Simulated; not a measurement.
# Photoemission of amorphous In2O3, part 6 of 7

Aim: make a small model of amorphous In2O3 and see how disorder spreads its core levels and valence spectrum. Spin–orbit coupling is left out of the bands throughout.

DFT, PBE, plane-wave PAW, scalar-relativistic; PAW set soft_1.

So far. Step 5 (Dynamics at 300 K): Beyond half the shortest lattice vector, 4.0 Å, g(r) counts periodic images.

## 7. Valence states

First the ground state, then the DOS by atom and shell, which the cross sections turn into spectra.

File input.yaml:

```yaml
crystal:
  lattice:
    - [7.9594452596, 0.0, 0.0]
    - [0.0, 7.9594452596, 0.0]
    - [0.0, 0.0, 7.9594452596]
  atoms:
    - { symbol: In, position: [0.3141609476, 0.4288581209, 0.2993183371] }
    - { symbol: In, position: [0.2772896453, 1.0957512765, 0.6008064109] }
    - { symbol: In, position: [-0.0159076773, 0.8460682075, 0.8724916706] }
    - { symbol: In, position: [0.5924250012, 0.1652983834, 0.29817244] }
    - { symbol: In, position: [0.9737483878, 0.4656653104, 0.9557381111] }
    - { symbol: In, position: [0.6767011616, 0.6504728575, 0.2165148084] }
    - { symbol: In, position: [0.2175124965, 0.1649331777, 0.9983559165] }
    - { symbol: In, position: [0.2365814826, 0.7911062164, 0.2982856445] }
    - { symbol: In, position: [0.3174722938, 0.5394744939, 0.7338349896] }
    - { symbol: In, position: [-0.0385801135, 0.4980224542, 0.5197554243] }
    - { symbol: In, position: [0.8221892217, 1.1587299961, 0.6821303108] }
    - { symbol: In, position: [-0.0434471176, 0.0594671166, 0.2631535243] }
    - { symbol: In, position: [0.5508207695, 0.9051565613, 0.9576787475] }
    - { symbol: In, position: [0.5994322749, 0.7876397554, 0.581789178] }
    - { symbol: O, position: [-0.1650642786, 0.6726220696, 0.015397153] }
    - { symbol: O, position: [0.0685246, 0.0811484592, 0.7713903473] }
    - { symbol: O, position: [0.1164624439, -0.083560503, 0.0899556938] }
    - { symbol: O, position: [0.5106186254, 0.6914442439, 0.8048185879] }
    - { symbol: O, position: [0.0889234826, 0.5606562753, 0.289308541] }
    - { symbol: O, position: [0.1063913004, 0.952566553, 0.453214962] }
    - { symbol: O, position: [0.8372500646, 0.2338303818, 0.4304061587] }
    - { symbol: O, position: [0.5689420184, 0.4147429225, 0.2322954538] }
    - { symbol: O, position: [0.0735851931, 0.6464383072, 0.7304299321] }
    - { symbol: O, position: [0.7509253257, 0.9306642362, 0.7729939976] }
    - { symbol: O, position: [-0.2054105539, 0.6926129415, 0.4435963066] }
    - { symbol: O, position: [0.9654779432, 0.2385607711, 1.0755726518] }
    - { symbol: O, position: [0.7168510099, 0.9747823181, 0.1694694167] }
    - { symbol: O, position: [0.2413449993, 0.4318627997, 0.9659305215] }
    - { symbol: O, position: [0.5235301976, 0.0345417744, 0.5173038832] }
    - { symbol: O, position: [-0.1726868612, 0.4062359409, 0.7365561602] }
    - { symbol: O, position: [0.4161213096, 0.0957410724, 0.8436753881] }
    - { symbol: O, position: [0.3256035633, 0.1672857805, 0.2467971075] }
    - { symbol: O, position: [0.2263706919, 0.3531832226, 0.5594800092] }
    - { symbol: O, position: [0.4479713743, 0.7606088048, 0.1501050773] }
    - { symbol: O, position: [0.3902066439, 0.6495724203, 0.4776115365] }
kpoints:
  mp_grid: { grid: [2, 2, 2] }
scf:
  occupations: { method: fermi_dirac, width: 0.03 }
  n_extra_bands: 25
hamiltonian:
  xc: pbe
  pseudopotentials: { kind: paw, paw: { folder: soft_1 } }
output:
  forces: true
  stress: true
  dos:
    projected:
      site_lists:
        In: [0, 1, 2, 3, 4, 5, 6, 7, 8, 9, 10, 11, 12, 13]
        O: [14, 15, 16, 17, 18, 19, 20, 21, 22, 23, 24, 25, 26, 27, 28, 29, 30, 31, 32, 33, 34]
    de: 0.05
    e_range: [-30, 12]
    method: { smearing: { sigma: 0.15, scheme: gaussian } }
  write_density: true
  write_potential: true
  elf: true
  volumetric_format: npy
```

Launch:

```bash
$ dft run input.yaml --threads 8 --pin off --max-ram 23552MiB --backend cpu --events-out ev --progress --plain --runs-dir out
```

Numbers of over 12 decimals in the logs are rounded to 6 here.

What it wrote:

```text
[...]
Crystal: 35 atoms, lattice volume = 504.253 Å³
Basis set: ecut = 420 eV, 9795 PW (Γ), exchange–correlation on 108×108×108 points (8 copies of the dense FFT grid, shifted against one another)
Bands: 179, of which v1, the nominal top of the filled ones, is band 154 counted from 1 (153 counted from 0)
Symmetry: 1 space group operations
[...]
k-points: 8
[...]
SCF iter   1: F=—  HF=-90286.748474 eV  |F-HF|=—  |Δ(HF+E_count)|=         —  Δρ=6.35e-2  dr2=1.65e1  ethr=3.10e-3  ⟨swp⟩=6.0  Hψ=5152  notcnv=0
[...]
SCF iter  13: F=-90282.185963 eV  HF=-90282.185963 eV  |F-HF|=3.93e-10  |Δ(HF+E_count)|=   9.53e-8  Δρ=3.57e-6  dr2=6.20e-8  ethr=3.25e-11  ⟨swp⟩=14.6  Hψ=11112  notcnv=0
SCF 1 converged in 13 iterations: F = -90282.185963 eV  dr2 = 6.20e-8
[...]
SCF converged after 13 iterations
Free energy (F): -90282.185963 eV
[...]
Internal energy: -90282.185962 eV  (E = F + TS)
E sigma→0 (E₀):  -90282.185963 eV
Entropy (-TS):   -0.000001 eV (-0.000 meV/atom)
Fermi energy:    7.848170 eV
[...]
--- Forces (eV/Å), atoms counted from 1 ---
  atom   1  In     0.00408465     0.00848493     0.00246349
  atom   2  In    -0.00130859     0.00383038    -0.00073385
  atom   3  In    -0.00847307    -0.01346521     0.00057973
  atom   4  In     0.03944248     0.00466186     0.00546168
  atom   5  In    -0.03911299     0.00678497    -0.00267310
  atom   6  In     0.00786508    -0.00383196    -0.01444104
  atom   7  In     0.00485898     0.00069108    -0.01025245
  atom   8  In     0.00004335     0.00062702    -0.01660869
  atom   9  In     0.01407416     0.01797598    -0.03626256
  atom  10  In     0.00785810     0.01356922     0.02191240
  atom  11  In    -0.04251632     0.00355487    -0.00137661
  atom  12  In    -0.01783773    -0.01466046     0.02434638
  atom  13  In     0.01191434    -0.00377415     0.01381441
  atom  14  In     0.00358343     0.01437378     0.02526245
  atom  15  O      0.00999672     0.00999668     0.00552081
  atom  16  O      0.01574948    -0.00815488    -0.00099811
  atom  17  O     -0.00247018    -0.00608393    -0.01038366
  atom  18  O     -0.02069076     0.00516509     0.00743131
  atom  19  O     -0.00268568    -0.00822166     0.00408755
  atom  20  O     -0.00800834     0.01392164     0.01307054
  atom  21  O     -0.02812664    -0.01436694    -0.02045471
  atom  22  O     -0.00205100     0.00164588     0.00364958
  atom  23  O      0.01364511     0.00091279     0.01951485
  atom  24  O     -0.00879545     0.00704405    -0.01403388
  atom  25  O      0.00542527    -0.00528667    -0.01163014
  atom  26  O      0.00266920     0.00853607     0.00356792
  atom  27  O      0.00316888    -0.01083685    -0.01554900
  atom  28  O      0.00142392    -0.00307829     0.00046198
  atom  29  O      0.02238563    -0.02125450     0.02649179
  atom  30  O      0.02192526     0.00317244     0.00391658
  atom  31  O     -0.00271111    -0.01612183    -0.00726689
  atom  32  O     -0.01098479     0.01099313    -0.00474010
  atom  33  O     -0.00058395     0.00077279    -0.00736826
  atom  34  O      0.01076665    -0.01784254    -0.00740911
  atom  35  O     -0.00450246     0.01023013     0.00062031
  max |Σ_I F_I| component: 3.51e-5 eV/Å
--- Stress (GPa, compression-positive) ---
        5.212568      -1.522834      -1.952917
       -1.522834       7.673018       0.162711
       -1.952917       0.162711       5.356042
  P = ⅓ Tr σ = 6.0805 GPa (60.805 kbar)
--- Band table (eV; the first three rows and the last of 8) ---
  k-point 0: bands = [... 150 lower, 7.1700, 7.2810, 7.3244, 7.4298, 8.2252, 11.5494, 11.7521, 11.7764, ... 21 higher]
  k-point 1: bands = [... 150 lower, 7.1609, 7.2053, 7.3319, 7.3650, 9.7391, 9.9804, 11.9172, 11.9617, ... 21 higher]
  k-point 2: bands = [... 150 lower, 7.1599, 7.2537, 7.3019, 7.4073, 9.7257, 9.9835, 11.7934, 12.0210, ... 21 higher]
  k-point 7: bands = [... 150 lower, 7.1541, 7.2354, 7.3135, 7.3880, 11.0006, 11.0408, 11.2658, 11.3451, ... 21 higher]
```

Elapsed: 8.3 s, on 8 threads of Intel Xeon at 2.60GHz (Ice Lake), shared host; peak memory 3.1 GiB; 62 s of CPU time.

A gap read on the k-mesh alone can miss the band edges.

This step gave:

| Item | Value |
| --- | --- |
| pressure | 6.081 GPa |
| gap on the k-mesh | 0.7882 eV |
| zero of energy | valence-band maximum |
| share of occupied states in no projected shell | 0.0032 of the occupied states in the window |

The DOS has structure finer than the step of the table below, so its rows give means over 2 eV, whole bins alone (the curve runs from -20.0 to 7.74 eV). Peaks (eV: height): total -17.0: 50.1, -12.5: 173, -0.6: 41.1; In 4d -12.5: 169; O 2p -0.6: 38.8; In 5p -17.0: 5.82, -3.0: 3.32, 7.5: 7.17; In 5s -17.3: 2.03, -5.0: 4.74, 5.0: 5.11, 6.2: 3.99.

Table of DOS by E, zero at the valence-band maximum; means over each step; values in states/eV/cell:

```csv
E (eV),total,In 4d,O 2p,In 5p,In 5s,O 2s
-18,10.4,0.982,0.0395,1.29,0.613,7.46
-16,10.6,1.25,0.0427,1.23,0.191,7.84
-14,0.606,0.581,0.0206,0.00168,9.3e-4,0.00214
-12,69.0,65.5,1.25,0.438,0.144,1.71
-10,0.355,0.282,0.00433,0.00460,0.00147,0.0629
-8,0,0,0,0,0,0
-6,4.30,0.0983,2.59,0.218,1.27,0.0990
-4,15.1,0.299,10.1,1.73,2.35,0.526
-2,26.3,0.535,22.2,2.58,0.434,0.384
0,17.4,0.378,16.3,0.322,0.122,0.106
2,0.888,0.00343,0.284,0.145,0.296,0.147
4,5.87,0.0186,1.80,1.21,2.06,0.659
6,10.9,0.0271,2.62,3.56,3.57,0.694
```

This run's widths, added to any smearing of the DOS itself: Gaussian 0.15 eV, Lorentzian 0.1 eV plus 0.08 an eV of depth. Table of intensity by binding energy, zero at the valence-band maximum; values in % of the maximum within 13 eV:

```csv
binding energy (eV),21.2 eV,60 eV,1486.7 eV,5414.7 eV
-1,1.81,0.703,0.300,0.359
0,39.1,10.4,1.21,1.24
1,84.1,22.1,2.64,3.21
2,57.3,15.1,2.38,3.92
3,43.5,11.7,2.55,5.18
4,23.6,6.86,2.36,6.16
5,22.3,6.87,2.92,8.63
6,5.02,2.39,1.51,2.81
7,1.22,1.76,1.56,1.84
8,0.624,2.34,2.25,2.42
9,0.396,3.81,3.78,3.93
10,0.286,7.92,7.96,8.15
11,0.268,26.2,26.5,27.0
12,-,82.6,82.9,83.2
13,-,61.2,61.1,61.2
14,-,14.5,14.7,15.2
15,-,6.58,7.06,8.03
16,-,6.24,7.79,10.8
17,-,9.11,12.6,19.3
18,-,4.48,6.11,9.40
19,-,1.99,2.53,3.64
```

Maxima picked by a test of local sharpness, so broad peaks and shoulders can be missing; peaks within 0.45 eV of a curve's cut are left out. Valence peaks, by row:

```csv
photon energy (eV),binding energy (eV),height (% of the maximum within 13 eV),main shell,its share (%)
21.2,4.539,24.4,O 2p,97.7
21.2,0.5889,100,O 2p,99.52
60,16.89,9.196,In 4d,50.87
60,12.39,100,In 4d,98.71
60,4.589,7.327,O 2p,80.04
60,0.5889,26.25,O 2p,93.32
1487,16.94,12.66,O 2s,59.4
1487,12.39,100,In 4d,99.09
5415,16.94,19.39,O 2s,65.55
5415,12.39,100,In 4d,98.21
5415,4.839,8.828,In 5s,75.03
```

Shapes are the site's partial DOS without matrix elements, which overweights lines from ligand s bands. Table of intensity by emission energy less the core level's binding energy, zero at the valence-band maximum; read off at these points; values in % of the unpolarised maximum:

```csv
emission energy less the core level's binding energy (eV),O K,"O K, E along x","O K, E along y","O K, E along z"
-19.0,0.121,0.125,0.122,0.117
-18.0,0.198,0.210,0.198,0.185
-17.0,0.324,0.348,0.317,0.306
-16.0,0.286,0.297,0.285,0.275
-15.0,0.350,0.353,0.354,0.344
-14.0,0.715,0.715,0.728,0.703
-13.0,2.58,2.56,2.63,2.54
-12.0,2.63,2.62,2.66,2.62
-11.0,1.03,1.03,1.02,1.05
-10.0,0.589,0.588,0.589,0.589
-9.0,0.599,0.601,0.600,0.597
-8.0,0.823,0.829,0.820,0.820
-7.0,1.51,1.54,1.48,1.50
-6.0,5.80,6.21,5.46,5.73
-5.0,22.7,22.4,22.8,23.1
-4.0,24.9,24.4,25.7,24.8
-3.0,44.1,43.7,45.0,43.4
-2.0,59.7,62.3,60.7,56.1
-1.0,88.0,89.0,89.5,85.5
-0.7,98.3,101,94.5,99.0
-0.6,99.6,102,94.3,102
0.0,42.9,39.4,37.4,51.8
1.0,2.55,2.52,2.46,2.68
```

Sums over each group's atoms; left-over states aren't shared out by site. Site centres, by row:

```csv
group,element,shell,occupied states,centre of occupied part (eV),centre up to the window's top (eV)
In,In,5s,10.1,-6.645,0.1466
In,In,5p,15.65,-7.875,-1.042
In,In,4d,139.7,-12.27,-12.25
O,O,2s,36.34,-15.67,-13.83
O,O,2p,105.1,-2.299,-1.583
```

Table of broadened DOS, unweighted empty DOS by E, zero at the valence-band maximum; read off at these points:

```csv
E (eV),"broadened DOS, unweighted empty DOS (states/eV/cell)"
-0.96,0
-0.66,0
-0.36,0
-0.16,1.5e-4
0.04,0.00299
0.14,0.0102
0.44,0.141
0.74,0.407
1.04,0.244
1.24,0.0722
1.54,0.00951
1.84,0.183
2.14,1.27
2.44,2.33
2.64,1.97
2.94,2.29
3.24,4.03
3.44,4.34
3.54,4.15
3.74,3.45
4.04,3.82
4.34,6.68
4.64,9.34
4.94,11.2
5.14,11.6
5.44,10.5
5.74,9.50
6.04,10.3
6.34,11.7
6.44,11.8
6.54,11.7
6.84,11.2
7.14,11.0
```

Recipe: projected DOS times atomic cross section and asymmetry factor (linear light, 10° from the polarisation), occupied states only, Fermi edge at 77 K, a Lorentzian width of 0.1 eV growing by 0.08 eV per eV of binding energy, and a resolution of 0.15 eV. Curves are cut 10 eV under the photon energy, above any shell that the free atom's threshold puts out of reach, or at the lower edge of the window: 11.2 eV at 21.2 eV, 20 eV at 60 eV, 20 eV at 1486.7 eV and 20 eV at 5414.7 eV. Matrix elements of the solid and inelastic losses aren't modelled, nor non-dipole terms, which matter above 3 keV.

Share of each shell in the spectrum's area (%), by photon energy:

```csv
shell,21.2 eV,60 eV,1486.7 eV,5414.7 eV
In 5s,0.0,0.1,1.3,6.6
In 5p,2.0,0.0,0.9,2.8
In 4d,0.0,72.5,88.0,77.0
O 2s,0.0,4.4,8.9,13.3
O 2p,98.0,23.0,0.9,0.3
```

Cross sections used, in Mb an electron:

```csv
shell,21.2 eV,60 eV,1486.7 eV,5414.7 eV
In 5s,0.0079,0.042,5.0e-4,4.3e-5
In 5p,0.37,0.018,2.4e-4,1.4e-5
In 4d,-,3.0,0.0031,5.7e-5
O 2s,-,0.41,9.4e-4,2.4e-5
O 2p,2.7,0.89,6.3e-5,4.6e-7
```

The largest force component on a free atom is 0.043 eV/Å, a little over the usual target of 0.03 eV/Å.

## 8. Z+1 stand-in on atom 15

System of this step: In14O20F. The cell holds 35 atoms: 14 In, 1 F and 20 O. Cell: a = 7.959 Å, b = 7.959 Å, c = 7.959 Å, α = 90.0°, β = 90.0°, γ = 90.0°.

An atom with a screened core hole acts much like the next element, so total energies with that element on different sites give core-level shifts.

Changes to input.yaml since step 7:

```diff
@@ -20,3 +20,3 @@
     - { symbol: In, position: [0.5994322749, 0.7876397554, 0.581789178] }
-    - { symbol: O, position: [-0.1650642786, 0.6726220696, 0.015397153] }
+    - { symbol: F, position: [-0.1650642786, 0.6726220696, 0.015397153] }
     - { symbol: O, position: [0.0685246, 0.0811484592, 0.7713903473] }
@@ -45,3 +45,3 @@
   occupations: { method: fermi_dirac, width: 0.03 }
-  n_extra_bands: 25
+  n_extra_bands: 27
 hamiltonian:
@@ -52,13 +52 @@
   stress: true
-  dos:
-    projected:
-      site_lists:
-        In: [0, 1, 2, 3, 4, 5, 6, 7, 8, 9, 10, 11, 12, 13]
-        O: [14, 15, 16, 17, 18, 19, 20, 21, 22, 23, 24, 25, 26, 27, 28, 29, 30, 31, 32, 33, 34]
-    de: 0.05
-    e_range: [-30, 12]
-    method: { smearing: { sigma: 0.15, scheme: gaussian } }
-  write_density: true
-  write_potential: true
-  elf: true
-  volumetric_format: npy
```

What it wrote:

```text
[...]
Crystal: 35 atoms, lattice volume = 504.253 Å³
Basis set: ecut = 420 eV, 9795 PW (Γ), exchange–correlation on 108×108×108 points (8 copies of the dense FFT grid, shifted against one another)
Bands: 182, of which v1, the nominal top of the filled ones, is band 155 counted from 1 (154 counted from 0)
Symmetry: 1 space group operations
[...]
k-points: 8
[...]
SCF iter   1: F=—  HF=-90535.964775 eV  |F-HF|=—  |Δ(HF+E_count)|=         —  Δρ=1.07e-1  dr2=6.98e1  ethr=3.10e-3  ⟨swp⟩=6.0  Hψ=5319  notcnv=0
[...]
SCF iter  11: F=-90522.899231 eV  HF=-90522.899231 eV  |F-HF|=7.52e-9  |Δ(HF+E_count)|=   2.69e-7  Δρ=4.16e-6  dr2=7.77e-8  ethr=3.24e-11  ⟨swp⟩=3.0  Hψ=5565  notcnv=0
SCF 1 converged in 11 iterations: F = -90522.899231 eV  dr2 = 7.77e-8
[...]
SCF converged after 11 iterations
Free energy (F): -90522.899231 eV
[...]
Internal energy: -90522.893685 eV  (E = F + TS)
E sigma→0 (E₀):  -90522.896458 eV
Entropy (-TS):   -0.005546 eV (-0.158 meV/atom)
Fermi energy:    9.687334 eV
[...]
--- Forces (eV/Å), atoms counted from 1 ---
  atom   1  In     0.00100841    -0.04358275     0.06460687
  atom   2  In     0.05342831    -0.00707764    -0.04749918
  atom   3  In     1.12673087     1.37284348    -1.14685969
  atom   4  In     0.00005817    -0.04512975     0.13447796
  atom   5  In     1.23629745    -1.78420244    -0.59916332
  atom   6  In    -1.46276011    -0.12083621     1.75724078
  atom   7  In     0.18916973     0.02140328    -0.06260140
  atom   8  In     0.08265036     0.02234673     0.22138816
  atom   9  In     0.16430647    -0.12795083    -0.14865169
  atom  10  In    -0.02099210    -0.17059049    -0.15219186
  atom  11  In    -0.01615683    -0.00842762    -0.19727442
  atom  12  In    -0.05226421     0.07796976     0.37160923
  atom  13  In    -0.50768559     0.48482016    -0.06440131
  atom  14  In    -0.13946667     0.12896195    -0.15699041
  atom  15  F     -0.44073124     0.46735317    -0.19277525
  atom  16  O     -0.05531861    -0.02640758     0.07718641
  atom  17  O     -0.36461901    -0.37130919    -0.24674341
  atom  18  O      0.21878284    -0.04949447     0.20930032
  atom  19  O     -0.30755357     0.11722443    -0.37288060
  atom  20  O     -0.02195746    -0.03030030    -0.00018054
  atom  21  O     -0.02350071     0.09731049     0.03154032
  atom  22  O      0.21768174     0.19860675    -0.20799229
  atom  23  O     -0.34288794     0.12308329     0.41403037
  atom  24  O      0.19486663    -0.45977847     0.36654268
  atom  25  O      0.15248302    -0.01544958    -0.22150218
  atom  26  O     -0.13047841     0.24457626    -0.07621211
  atom  27  O      0.24112608    -0.49532202    -0.25489611
  atom  28  O     -0.10417419     0.12649415     0.00477899
  atom  29  O      0.06601930    -0.02909485     0.04179957
  atom  30  O      0.01525976     0.38483143     0.52877359
  atom  31  O     -0.01562071    -0.02481203     0.01924653
  atom  32  O     -0.05302085     0.00574102    -0.06347452
  atom  33  O     -0.04919336     0.07796720    -0.00320863
  atom  34  O      0.16464055    -0.11729980    -0.08031715
  atom  35  O     -0.01616829    -0.02451631     0.05322511
  max |Σ_I F_I| component: 6.91e-5 eV/Å
--- Stress (GPa, compression-positive) ---
        7.090749      -1.666399      -3.371656
       -1.666399       9.445512      -0.242998
       -3.371654      -0.242998       6.662212
  P = ⅓ Tr σ = 7.7328 GPa (77.328 kbar)
```

The job ended after 6 s (8 threads; peak memory 3.2 GiB).

This run has no spin polarisation although its electron count is odd.

Numbers from this step:

```
free energy             : -90522.8992 eV
energy at zero smearing : -90522.8965 eV
smearing term TS        : 0.005546 eV
Fermi energy            : 9.687 eV
pressure                : 7.733 GPa
```

The largest force, 2.29 eV/Å, shows that the atoms would still move at this level, mesh and basis.

(Continued in part 7 of 7.)

[Logs are printed without paths, hosts, clocks, repeated set-up lines and the standing remarks that a program may print on its own settings, such as how far it seeks lower states.]

[Hosts, paths, dates, database ids (printed as entryN), source tags and the programs' standing remarks are cut or masked in the printed files.]

[Maps of the electrostatic potential energy from the program leave out the sawtooth potential of an applied field or a dipole correction, so their vacuum need not be flat; work functions include it.]
